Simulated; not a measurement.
# NaCl (001) on BaMoO3(001): work function and capacitance

Aim: how a film of NaCl (001) changes the work function of BaMoO3(001), and how thick it looks to a field.

Method: plane-wave DFT, PBE, built-in PAW.

## Step 1: The structure

The cell holds 15 atoms: 3 Ba, 9 O and 3 Mo. Cell: a = 3.988 Å, b = 3.988 Å, c = 28.205 Å, α = 90.0°, β = 90.0°, γ = 90.0°. Vacuum lies along c.

## Step 2: The bare metal

The metal alone, strained to the film's lattice, gives the work function from which the change is counted. The dipole correction removes the false field that a one-sided slab makes across the periodic vacuum, so each face gets a flat vacuum level of its own.

The input, input.yaml:

```yaml
crystal:
  lattice:
    - [3.98808225, 0.0, 0.0]
    - [0.0, 3.98808225, 0.0]
    - [0.0, 0.0, 28.2050510267]
  atoms:
    - { symbol: Ba, position: [0.0, 0.0, 0.3190917822] }
    - { symbol: O, position: [0.5, 0.5, 0.3190917822] }
    - { symbol: Mo, position: [0.5, 0.5, 0.3914550693] }
    - { symbol: O, position: [0.0, 0.5, 0.3914550693] }
    - { symbol: O, position: [0.5, 0.0, 0.3914550693] }
    - { symbol: Ba, position: [0.0, 0.0, 0.4638183564] }
    - { symbol: O, position: [0.5, 0.5, 0.4638183564] }
    - { symbol: Mo, position: [0.5, 0.5, 0.5361816436] }
    - { symbol: O, position: [0.0, 0.5, 0.5361816436] }
    - { symbol: O, position: [0.5, 0.0, 0.5361816436] }
    - { symbol: Ba, position: [0.0, 0.0, 0.6085449307] }
    - { symbol: O, position: [0.5, 0.5, 0.6085449307] }
    - { symbol: Mo, position: [0.5, 0.5, 0.6809082178] }
    - { symbol: O, position: [0.0, 0.5, 0.6809082178] }
    - { symbol: O, position: [0.5, 0.0, 0.6809082178] }
kpoints:
  mp_grid: { grid: [8, 8, 1] }
hamiltonian:
  xc: pbe
scf:
  occupations: { method: fermi_dirac, width: 0.1 }
  convergence: { dr2_threshold: 1.0e-09 }
efield:
  axis: 3
  dipole_correction: true
  ramp_position: 0.97
  ramp_width: 0.06
relax:
  f_tol: 0.01
  max_steps: 90
  constraints: [{ sites: [0, 1, 2, 3, 4, 5, 6] }]
output:
  write_potential: true
  write_density: true
  volumetric_format: npy
```

The run is started by

```console
$ dft run input.yaml --threads 4 --pin off --max-ram 12288MiB --backend cpu --events-out ev --progress --plain --runs-dir out
```

Numbers of over 12 decimals in the logs are rounded to 6 here.

Output:

```text
Engine: dft, aarch64-unknown-linux-gnu
Pseudopotentials: kind: paw
Pseudopotential: Ba, paw, valence charge 10, recommended cutoff 420 eV (normal), Ba.paw
Pseudopotential: O, paw, valence charge 6, recommended cutoff 420 eV (normal), O.paw
Pseudopotential: Mo, paw, valence charge 14, recommended cutoff 420 eV (normal), Mo.paw
Functional definition: PBE
  parameter kappa = 0.804
  parameter beta = 0.066725
  exchange = pbe_x(kappa = kappa, mu = beta*pi^2/3)
  correlation = pbe_c(beta = beta)
Crystal: 15 atoms, lattice volume = 448.596 Å³
Basis set: ecut = 420 eV, 8791 PW (Γ), exchange–correlation on 54×54×384 points (8 copies of the dense FFT grid, shifted against one another)
Bands: 78, of which v1, the nominal top of the filled ones, is band 63 counted from 1 (62 counted from 0)
Symmetry: 8 space group operations
Space group: P4mm (ITA 99), of the structure as read, at distance tolerance 7.7e-5 Å
k-points: 15 of 64
Non-local potential: Ba, projectors of the file, l = 0: 3, l = 1: 2, l = 2: 2, l = 3: 2
Non-local potential: O, projectors of the file, l = 0: 2, l = 1: 2, l = 2: 1
Non-local potential: Mo, projectors of the file, l = 0: 3, l = 1: 2, l = 2: 2, l = 3: 1
PAW form: soft (Blöchl's): semilocal exchange-correlation on the pseudo side does not see the compensation charge
PAW one-centre angular grid: Ba, 194 points (default); XC on 64 Gauss nodes
PAW one-centre angular grid: O, 110 points (default); XC on 64 Gauss nodes
PAW one-centre angular grid: Mo, 590 points (default); XC on 64 Gauss nodes
Initial density: superposition of atomic densities (neutral atoms: chi_scale 0, normalization atom), corrected by the library's trained network
Initial wavefunctions: pseudopotential atomic-orbital guess
Functional: x = pbe(κ = 0.804, μ = 0.219515), c = pbe(β = 0.066725)
SCF iter   1: F=—  HF=-37835.022934 eV  |F-HF|=—  |Δ(HF+E_count)|=         —  Δρ=5.02e-3  dr2=5.19e-1  ethr=1.77e-3  p=-0.146 e·Å  D=-5.87e-2 V/Å  ΔV_dip=1.66 eV  dr2_dipole=1.73e-1  V_vac-E_F(+/−)=3.05/1.39 eV  ⟨swp⟩=13.0  Hψ=6435  notcnv=0  defer=1
efield: sawtooth ramp at fractional position 0.9700 (set: `efield.ramp_position`, or a place that a band, a saddle search or an elastic batch's reference lends), width 0.0600; the density the first Hamiltonian is built on has a dipole p = -0.146 e·Å; the dipole correction subtracts the counter field D = -5.87e-2 V/Å, which shifts the + side's vacuum level by +1.66 eV against the − side's; the planar-averaged density in the ramp window peaks in size at 2.3e-5 e/Å³
preconditioner: auto → LDOS  [metal: Δε(μ)=0.026 eV  Ē_g=11.025 eV  σ=0.100 eV  W_gap=0.06  n_scr=70 (ndim 8)  ℏωp=17.2 eV  f_vac=0.527  D(μ)=5.56/eV (n_scr^D=12)  β→1.0]
SCF iter   2: F=—  HF=-37835.013282 eV  |F-HF|=—  |Δ(HF+E_count)|=   9.65e-3  Δρ=2.63e-3  dr2=4.90e-2  ethr=4.12e-4  p=-0.134 e·Å  D=-5.42e-2 V/Å  ΔV_dip=1.53 eV  dr2_dipole=6.68e-6  V_vac-E_F(+/−)=3.08/1.55 eV  ⟨swp⟩=2.3  Hψ=1803  notcnv=0  defer=12
SCF iter   3: F=—  HF=-37835.009365 eV  |F-HF|=—  |Δ(HF+E_count)|=   3.92e-3  Δρ=7.89e-4  dr2=3.42e-3  ethr=3.89e-5  p=-0.122 e·Å  D=-4.91e-2 V/Å  ΔV_dip=1.38 eV  dr2_dipole=8.22e-5  V_vac-E_F(+/−)=2.98/1.60 eV  ⟨swp⟩=2.3  Hψ=1973  notcnv=0  defer=12
SCF iter   4: F=—  HF=-37835.009088 eV  |F-HF|=—  |Δ(HF+E_count)|=   2.77e-4  Δρ=1.81e-4  dr2=7.45e-4  ethr=2.72e-6  p=-0.121 e·Å  D=-4.86e-2 V/Å  ΔV_dip=1.37 eV  dr2_dipole=3.66e-4  V_vac-E_F(+/−)=2.99/1.62 eV  ⟨swp⟩=2.1  Hψ=2061  notcnv=0  defer=12
SCF iter   5: F=—  HF=-37835.009113 eV  |F-HF|=—  |Δ(HF+E_count)|=   2.46e-5  Δρ=6.65e-5  dr2=2.34e-4  ethr=5.91e-7  p=-0.118 e·Å  D=-4.76e-2 V/Å  ΔV_dip=1.34 eV  dr2_dipole=2.11e-4  V_vac-E_F(+/−)=2.98/1.64 eV  ⟨swp⟩=2.2  Hψ=2055  notcnv=0  defer=12
SCF iter   6: F=—  HF=-37835.009121 eV  |F-HF|=—  |Δ(HF+E_count)|=   8.11e-6  Δρ=3.84e-5  dr2=1.17e-4  ethr=1.86e-7  p=-0.116 e·Å  D=-4.68e-2 V/Å  ΔV_dip=1.32 eV  dr2_dipole=1.17e-4  V_vac-E_F(+/−)=2.98/1.66 eV  ⟨swp⟩=2.1  Hψ=1316  notcnv=0  defer=12
SCF iter   7: F=—  HF=-37835.009137 eV  |F-HF|=—  |Δ(HF+E_count)|=   1.60e-5  Δρ=4.57e-5  dr2=1.28e-5  ethr=9.29e-8  p=-0.113 e·Å  D=-4.55e-2 V/Å  ΔV_dip=1.28 eV  dr2_dipole=1.26e-7  V_vac-E_F(+/−)=2.99/1.70 eV  ⟨swp⟩=2.5  Hψ=1305  notcnv=0  defer=12
SCF iter   8: F=—  HF=-37835.010937 eV  |F-HF|=—  |Δ(HF+E_count)|=   1.80e-3  Δρ=1.62e-5  dr2=3.14e-6  ethr=1.02e-8  p=-0.113 e·Å  D=-4.55e-2 V/Å  ΔV_dip=1.28 eV  dr2_dipole=1.39e-6  V_vac-E_F(+/−)=2.98/1.70 eV  ⟨swp⟩=3.0  Hψ=2273  notcnv=0  defer=12
SCF iter   9: F=—  HF=-37835.011562 eV  |F-HF|=—  |Δ(HF+E_count)|=   6.24e-4  Δρ=5.98e-6  dr2=5.81e-7  ethr=2.49e-9  p=-0.113 e·Å  D=-4.55e-2 V/Å  ΔV_dip=1.28 eV  dr2_dipole=1.66e-7  V_vac-E_F(+/−)=2.98/1.70 eV  ⟨swp⟩=2.3  Hψ=1569  notcnv=0  defer=7
SCF iter  10: F=—  HF=-37835.011562 eV  |F-HF|=—  |Δ(HF+E_count)|=   3.42e-7  Δρ=5.40e-6  dr2=1.21e-7  ethr=4.61e-10  p=-0.113 e·Å  D=-4.55e-2 V/Å  ΔV_dip=1.28 eV  dr2_dipole=1.22e-8  V_vac-E_F(+/−)=2.99/1.70 eV  ⟨swp⟩=2.5  Hψ=2025  notcnv=0  defer=7
SCF iter  11: F=—  HF=-37835.011562 eV  |F-HF|=—  |Δ(HF+E_count)|=   8.53e-8  Δρ=2.36e-6  dr2=3.07e-8  ethr=9.62e-11  p=-0.113 e·Å  D=-4.54e-2 V/Å  ΔV_dip=1.28 eV  dr2_dipole=3.40e-9  V_vac-E_F(+/−)=2.99/1.70 eV  ⟨swp⟩=2.5  Hψ=2001  notcnv=0  defer=7
SCF iter  12: F=—  HF=-37835.011562 eV  |F-HF|=—  |Δ(HF+E_count)|=   2.91e-8  Δρ=1.32e-6  dr2=6.97e-9  ethr=2.43e-11  p=-0.113 e·Å  D=-4.54e-2 V/Å  ΔV_dip=1.28 eV  dr2_dipole=6.45e-11  V_vac-E_F(+/−)=2.99/1.70 eV  ⟨swp⟩=2.7  Hψ=1942  notcnv=0  defer=7
SCF iter  13: F=-37835.011562 eV  HF=-37835.011562 eV  |F-HF|=7.28e-10  |Δ(HF+E_count)|=  3.27e-10  Δρ=1.20e-7  dr2=7.26e-11  ethr=1.00e-12  p=-0.113 e·Å  D=-4.54e-2 V/Å  ΔV_dip=1.28 eV  dr2_dipole=1.60e-11  V_vac-E_F(+/−)=2.99/1.70 eV  ⟨swp⟩=7.2  Hψ=8560  notcnv=0
WARN: efield: at this solve's end the planar-averaged density reaches 2.73e-5 e/Å³ inside the ramp window [0.9345, 0.0655] (bound 1e-5 e/Å³); the window's nearer edge stands 7.15 Å from this solve's nearest atom along the axis. Its work functions, free energy, forces, stress, dipole, levels and responses can be off, and this figure does not tell by how much. A short vacuum, a low `basis.ecutwfc` or `basis.ecutrho_ratio` and negative occupations (`scf.occupations.method`) can put density there. See the manual's quickstart, § The vacuum guard
SCF 1 converged in 13 iterations: F = -37835.011562 eV  dr2 = 7.26e-11
  greatest PAW one-centre occupation: 0.998 electrons in one spin orbital (limit 2), on the Mo atom at site 2 (counted from 0), in its partial waves of l = 0
[...]
preconditioner: auto → LDOS  [metal: Δε(μ)=0.060 eV  Ē_g=11.144 eV  σ=0.100 eV  W_gap=0.15  n_scr=70 (ndim 8)  ℏωp=17.2 eV  f_vac=0.528  D(μ)=5.06/eV (n_scr^D=12)  β→1.0]
SCF iter   2: F=—  HF=-37835.138831 eV  |F-HF|=—  |Δ(HF+E_count)|=   4.34e-5  Δρ=1.37e-4  dr2=3.52e-4  ethr=3.74e-7  p=-0.137 e·Å  D=-5.53e-2 V/Å  ΔV_dip=1.56 eV  dr2_dipole=1.37e-4  V_vac-E_F(+/−)=3.26/1.70 eV  ⟨swp⟩=2.0  Hψ=2010  notcnv=0  defer=13
SCF iter   3: F=—  HF=-37835.138816 eV  |F-HF|=—  |Δ(HF+E_count)|=   1.43e-5  Δρ=1.91e-5  dr2=1.22e-6  ethr=2.80e-7  p=-0.137 e·Å  D=-5.51e-2 V/Å  ΔV_dip=1.56 eV  dr2_dipole=9.21e-8  V_vac-E_F(+/−)=3.25/1.70 eV  ⟨swp⟩=1.4  Hψ=1178  notcnv=0  defer=13
SCF iter   4: F=—  HF=-37835.141186 eV  |F-HF|=—  |Δ(HF+E_count)|=   2.37e-3  Δρ=2.04e-5  dr2=3.19e-6  ethr=9.68e-10  p=-0.137 e·Å  D=-5.52e-2 V/Å  ΔV_dip=1.56 eV  dr2_dipole=7.54e-7  V_vac-E_F(+/−)=3.25/1.70 eV  ⟨swp⟩=3.2  Hψ=2921  notcnv=0  defer=13
SCF iter   5: F=—  HF=-37835.141186 eV  |F-HF|=—  |Δ(HF+E_count)|=   3.20e-8  Δρ=6.54e-6  dr2=2.46e-7  ethr=9.68e-10  p=-0.137 e·Å  D=-5.51e-2 V/Å  ΔV_dip=1.56 eV  dr2_dipole=9.11e-8  V_vac-E_F(+/−)=3.25/1.70 eV  ⟨swp⟩=2.0  Hψ=1670  notcnv=0  defer=13
SCF iter   6: F=—  HF=-37835.141186 eV  |F-HF|=—  |Δ(HF+E_count)|=   6.42e-8  Δρ=2.38e-6  dr2=2.33e-8  ethr=1.95e-10  p=-0.137 e·Å  D=-5.51e-2 V/Å  ΔV_dip=1.56 eV  dr2_dipole=2.55e-9  V_vac-E_F(+/−)=3.25/1.70 eV  ⟨swp⟩=2.0  Hψ=1626  notcnv=0  defer=13
SCF iter   7: F=—  HF=-37835.141186 eV  |F-HF|=—  |Δ(HF+E_count)|=   3.65e-9  Δρ=8.46e-7  dr2=5.13e-9  ethr=1.85e-11  p=-0.137 e·Å  D=-5.51e-2 V/Å  ΔV_dip=1.56 eV  dr2_dipole=1.43e-9  V_vac-E_F(+/−)=3.25/1.70 eV  ⟨swp⟩=2.0  Hψ=1998  notcnv=0  defer=13
SCF iter   8: F=—  HF=-37835.141186 eV  |F-HF|=—  |Δ(HF+E_count)|=  2.33e-10  Δρ=1.82e-7  dr2=1.53e-9  ethr=4.07e-12  p=-0.137 e·Å  D=-5.51e-2 V/Å  ΔV_dip=1.56 eV  dr2_dipole=1.40e-9  V_vac-E_F(+/−)=3.25/1.70 eV  ⟨swp⟩=2.1  Hψ=1840  notcnv=0  defer=13
SCF iter   9: F=-37835.141186 eV  HF=-37835.141186 eV  |F-HF|=1.89e-10  |Δ(HF+E_count)|=  2.91e-11  Δρ=1.66e-7  dr2=1.74e-10  ethr=1.00e-12  p=-0.137 e·Å  D=-5.51e-2 V/Å  ΔV_dip=1.56 eV  dr2_dipole=3.94e-11  V_vac-E_F(+/−)=3.25/1.70 eV  ⟨swp⟩=8.1  Hψ=7276  notcnv=0
WARN: efield: at this solve's end the planar-averaged density reaches 2.78e-5 e/Å³ inside the ramp window [0.9345, 0.0655] (bound 1e-5 e/Å³); the window's nearer edge stands 7.14 Å from this solve's nearest atom along the axis. Its work functions, free energy, forces, stress, dipole, levels and responses can be off, and this figure does not tell by how much. A short vacuum, a low `basis.ecutwfc` or `basis.ecutrho_ratio` and negative occupations (`scf.occupations.method`) can put density there. See the manual's quickstart, § The vacuum guard
SCF 5 converged in 9 iterations: F = -37835.141186 eV  dr2 = 1.74e-10
relax step   5: F+E_penalty+E_count = -37835.14118563 eV  Δ(F+E_penalty+E_count) = -1.687e-4 eV  max|allowed force component| = 7.613e-3 eV/Å  Δτ_max = 0.0030 Å  (9 SCF iters, accepted)
NSCF: frozen V_eff on 15 k-points
the band table was solved once a step of the walk had ended and its energy, with any forces and stress, was formed, with the checks that follow a solve (5825 applications of the Hamiltonian). They found nothing against the state; the energy, forces and stress were not computed again (output.eigenvalues in the input reference)
WARN: The output density's exchange-correlation potential varies sharply where the density is thin. Do not read a vacuum level from v_tot or v_xc, or from such a field of the output density. On a cell that repeats whose density bears no net charge and no dipole along the vacuum's axis use v_es (v_loc + v_h of the components); under efield.dipole_correction with no amplitude use v_es + v_field, which holds any externa [...]
SCF converged after 9 iterations
Free energy (F): -37835.141186 eV
Harris-Foulkes:  -37835.141186 eV  (|F-HF|=1.89e-10)
Internal energy: -37834.959104 eV  (E = F + TS)
E sigma→0 (E₀):  -37835.050145 eV
Entropy (-TS):   -0.182081 eV (-12.139 meV/atom)
Fermi energy:    4.973256 eV
Dipole field:    D = -0.055131 V/Å  (p = -0.136675 e·Å, saw-weighted, corrected)
Work function:   Φ+ = 3.2516 eV   Φ− = 1.6963 eV
Levels:          The Fermi level and band energies are counted from a zero that moves with the ramp; work functions are not
Vacuum region:   at the solve's end the planar-averaged density reaches 2.78e-5 e/Å³ inside the ramp window [0.9345, 0.0655] (bound 1e-5 e/Å³)
--- Per-component energies (eV) ---
  E_band       = -1457.438870
  E_kinetic    = 3408.464513
  E_local      = -145460.702014  (includes V_loc(G=0)·N_el)
  E_nonlocal   = 1028.725088
  E_hartree    = 71183.339951
  E_xc         = -1722.307531
  E_vxc        = -1946.158274  (∫ρ·V_xc dr)
  E_paw        = -26701.086471  (= ΣΔE_a)
  E_vpaw       = -856.131239  (= ΣTr[D̂ρ^β])
  E_aug_tail   = 0.022177  (compensation charges beyond the density's cutoff)
  E_efield     = 0.003768  (sawtooth field / dipole correction)
  E_vefield    = 1.658157  (∫n·V_field dr)
  E_ewald      = 60428.581415
  E_smearing   = -0.182081  (= −TS)
  E_closure    = 0.000000  (closes the sum)
  Σ components = -37835.141186   (vs F -37835.141186, Δ=0.00e0)
--- Forces (eV/Å), atoms counted from 1 ---
  atom   1  Ba     0.00000000     0.00000000     0.19654391
  atom   2  O      0.00000000     0.00000000    -0.06305667
  atom   3  Mo    -0.00000000     0.00000000    -0.26887016
  atom   4  O     -0.00000000     0.00000000    -0.18672365
  atom   5  O      0.00000000     0.00000000    -0.18672365
  atom   6  Ba     0.00000000     0.00000000     0.09933682
  atom   7  O     -0.00000000     0.00000000     0.40452081
  atom   8  Mo     0.00000000     0.00000000    -0.00570363
  atom   9  O      0.00000000     0.00000000     0.00761323
  atom  10  O      0.00000000     0.00000000     0.00761323
  atom  11  Ba     0.00000000     0.00000000    -0.00062700
  atom  12  O      0.00000000     0.00000000    -0.00654025
  atom  13  Mo    -0.00000000     0.00000000     0.00266414
  atom  14  O     -0.00000000     0.00000000     0.00002110
  atom  15  O      0.00000000     0.00000000     0.00002110
  max |Σ_I F_I| component: 8.93e-5 eV/Å
--- Band table (eV; the first three rows and the last of 15) ---
  k-point 0: bands = [... 59 lower, 1.5813, 3.1319, 3.2145, 3.4562, 3.4562, 3.5409, 4.4133, 4.4133, ... 11 higher]
  k-point 1: bands = [... 59 lower, 1.5911, 3.4515, 3.6070, 3.6681, 3.7823, 4.0215, 4.4266, 4.5275, ... 11 higher]
  k-point 2: bands = [... 59 lower, 1.6238, 3.4985, 4.4140, 4.5212, 4.5819, 4.6145, 4.9307, 5.0017, ... 11 higher]
  k-point 14: bands = [... 59 lower, 2.3699, 5.8710, 5.8710, 6.2227, 6.2227, 6.2871, 6.5315, 6.5315, ... 11 higher]
--- Relaxed structure (5 steps of the walk, 5 accepted, 0 SCFs on fresh bases) ---
  F+E_penalty+E_count = -37835.14118563 eV   max|allowed force component| = 7.613e-3 eV/Å
  atoms:
    - { symbol: Ba, position: [0.0, 0.0, 0.3190917822] }
    - { symbol: O, position: [0.5, 0.5, 0.3190917822] }
    - { symbol: Mo, position: [0.5, 0.5, 0.3914550693] }
    - { symbol: O, position: [0.0, 0.5, 0.3914550693] }
    - { symbol: O, position: [0.5, 0.0, 0.3914550693] }
    - { symbol: Ba, position: [0.0, 0.0, 0.4638183564] }
    - { symbol: O, position: [0.5, 0.5, 0.4638183564] }
    - { symbol: Mo, position: [0.5, 0.5, 0.535284] }
    - { symbol: O, position: [0, 0.5, 0.535921] }
    - { symbol: O, position: [0.5, 0.0, 0.535921] }
    - { symbol: Ba, position: [0, 0.0, 0.611028] }
    - { symbol: O, position: [0.5, 0.5, 0.608226] }
    - { symbol: Mo, position: [0.5, 0.5, 0.678130] }
    - { symbol: O, position: [0, 0.5, 0.681553] }
    - { symbol: O, position: [0.5, 0.0, 0.681553] }
```

Wall time 93 s (4 threads of Arm Neoverse V1, shared host); peak memory 1.2 GiB; 6 min of CPU time.

This run has no spin polarisation, although Mo can carry a moment.

The steps of the relaxation:

```
step  energy less that of the first step (eV)  largest force component (eV/Å)
   1                                   0.0000                          2.3183
   2                                  -0.0610                          0.7607
   3                                  -0.1286                          0.1525
   4                                  -0.1295                          0.0787
   5                                  -0.1296                          0.0076
```

Forces are held to the 8 operations that the run works with; a distortion that breaks them can't arise in this run.

The atoms that moved most (Å):

```csv
atom,dx,dy,dz,length
Mo13,0.000,0.000,-0.078,0.078
Ba11,0.000,0.000,0.070,0.070
Mo8,0.000,0.000,-0.025,0.025
O14,0.000,0.000,0.018,0.018
O15,0.000,0.000,0.018,0.018
O12,0.000,0.000,-0.009,0.009
O10,0.000,0.000,-0.007,0.007
O9,0.000,0.000,-0.007,0.007
```

Numbers from this step:

```
energy at zero smearing        : -37835.0501 eV
work function, upper face      : 3.252 eV
work function, lower face      : 1.696 eV
dipole along the normal        : -0.1367 e·Å
step between the vacuum levels : 1.555 eV
```

Running mean over 4.082 and then 2.82 Å of the planar mean; the ramp of the sawtooth is left out. Electron's electrostatic potential energy less the Fermi level against z:

```csv
z (Å),electron's electrostatic potential energy less the Fermi level (eV)
3.5,1.63
4.0,1.58
4.5,1.51
5.0,1.36
5.5,1.02
6.0,0.413
6.5,-0.406
7.0,-1.32
7.5,-2.40
8.0,-3.74
8.5,-5.09
9.0,-6.22
9.5,-7.19
10.0,-8.04
10.5,-8.62
11.0,-8.84
11.5,-8.88
12.0,-8.90
12.5,-8.89
13.0,-8.87
13.5,-8.84
14.0,-8.79
14.5,-8.74
15.0,-8.72
15.5,-8.72
16.0,-8.73
16.5,-8.73
17.0,-8.67
17.5,-8.47
18.0,-7.96
18.5,-7.13
19.0,-6.11
19.5,-4.92
20.0,-3.47
20.5,-1.83
21.0,-0.356
21.5,0.862
22.0,1.90
22.5,2.71
23.0,3.12
23.5,3.22
24.0,3.24
24.5,3.25
25.0,3.23
```

The relaxation took 5 steps and lowered the energy by 0.13 eV; the largest force on the free atoms ends at 0.0076 eV/Å.

The work function of the upper face is 3.25 eV.

(Continued in part 2 of 5.)

[Logs are printed without paths, hosts, clocks, repeated set-up lines and the standing remarks that a program may print on its own settings, such as how far it seeks lower states.]

[Hosts, paths, dates, database ids (printed as entryN), source tags and the programs' standing remarks are cut or masked in the printed files.]

[Maps of the electrostatic potential energy from the program leave out the sawtooth potential of an applied field or a dipole correction, so their vacuum need not be flat; planar profiles and work functions include it.]
